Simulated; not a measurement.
# Calculated records

```xyz
8
Lattice="3.739 0.000 0.000 -1.869 3.238 0.000 0.000 0.000 30.981" Properties=species:S:1:pos:R:3 subject="Stack of 1T-MgBr2 under alpha-Ga2Se3 ferroelectric layer, shifted by a third of the diagonal in a perpendicular field" method="plane-wave DFT, PBEsol-D3(BJ), built-in PAW (and 1 further level or step)" program="unnamed code" settings_of_one_run="cutoff 420 eV, 12×12×1 k-mesh, smearing width 0.05 eV, 2 layers, PAW set soft 2" cost="9 runs, 4.6 min in all on 4 threads of AMD EPYC 9R14 (Zen 4), shared host (the runs of this entry)" notes="The program’s warnings: xc potential rough in thin density. Semilocal functionals give gaps that are too small, and excitons are not included. Spin-orbit coupling is left out." gap_without_field="1.09 eV" ionisation_energy_upper_face="5.99 eV" electron_affinity_upper_face="4.90 eV" step_between_the_vacuum_levels="1.26 eV" equivalent_conductor_thickness_atoms_held="12.7 Å"
Br    1.869    1.079    9.000
Mg    0.000    0.000   10.525
Br    0.000    2.159   12.047
Se    0.000    2.159   15.700
Ga    1.869    1.079   16.846
Se    1.869    1.079   19.167
Ga    0.000    0.000   20.733
Se    0.000    2.159   21.981
```

[Logs are printed without paths, hosts, clocks, repeated set-up lines and the standing remarks that a program may print on its own settings, such as how far it seeks lower states.]

[Hosts, paths, dates, database ids (printed as entryN), source tags and the programs' standing remarks are cut or masked in the printed files.]

[Maps of the electrostatic potential energy from the program leave out the sawtooth potential of an applied field or a dipole correction, so their vacuum need not be flat; planar profiles and work functions include it.]
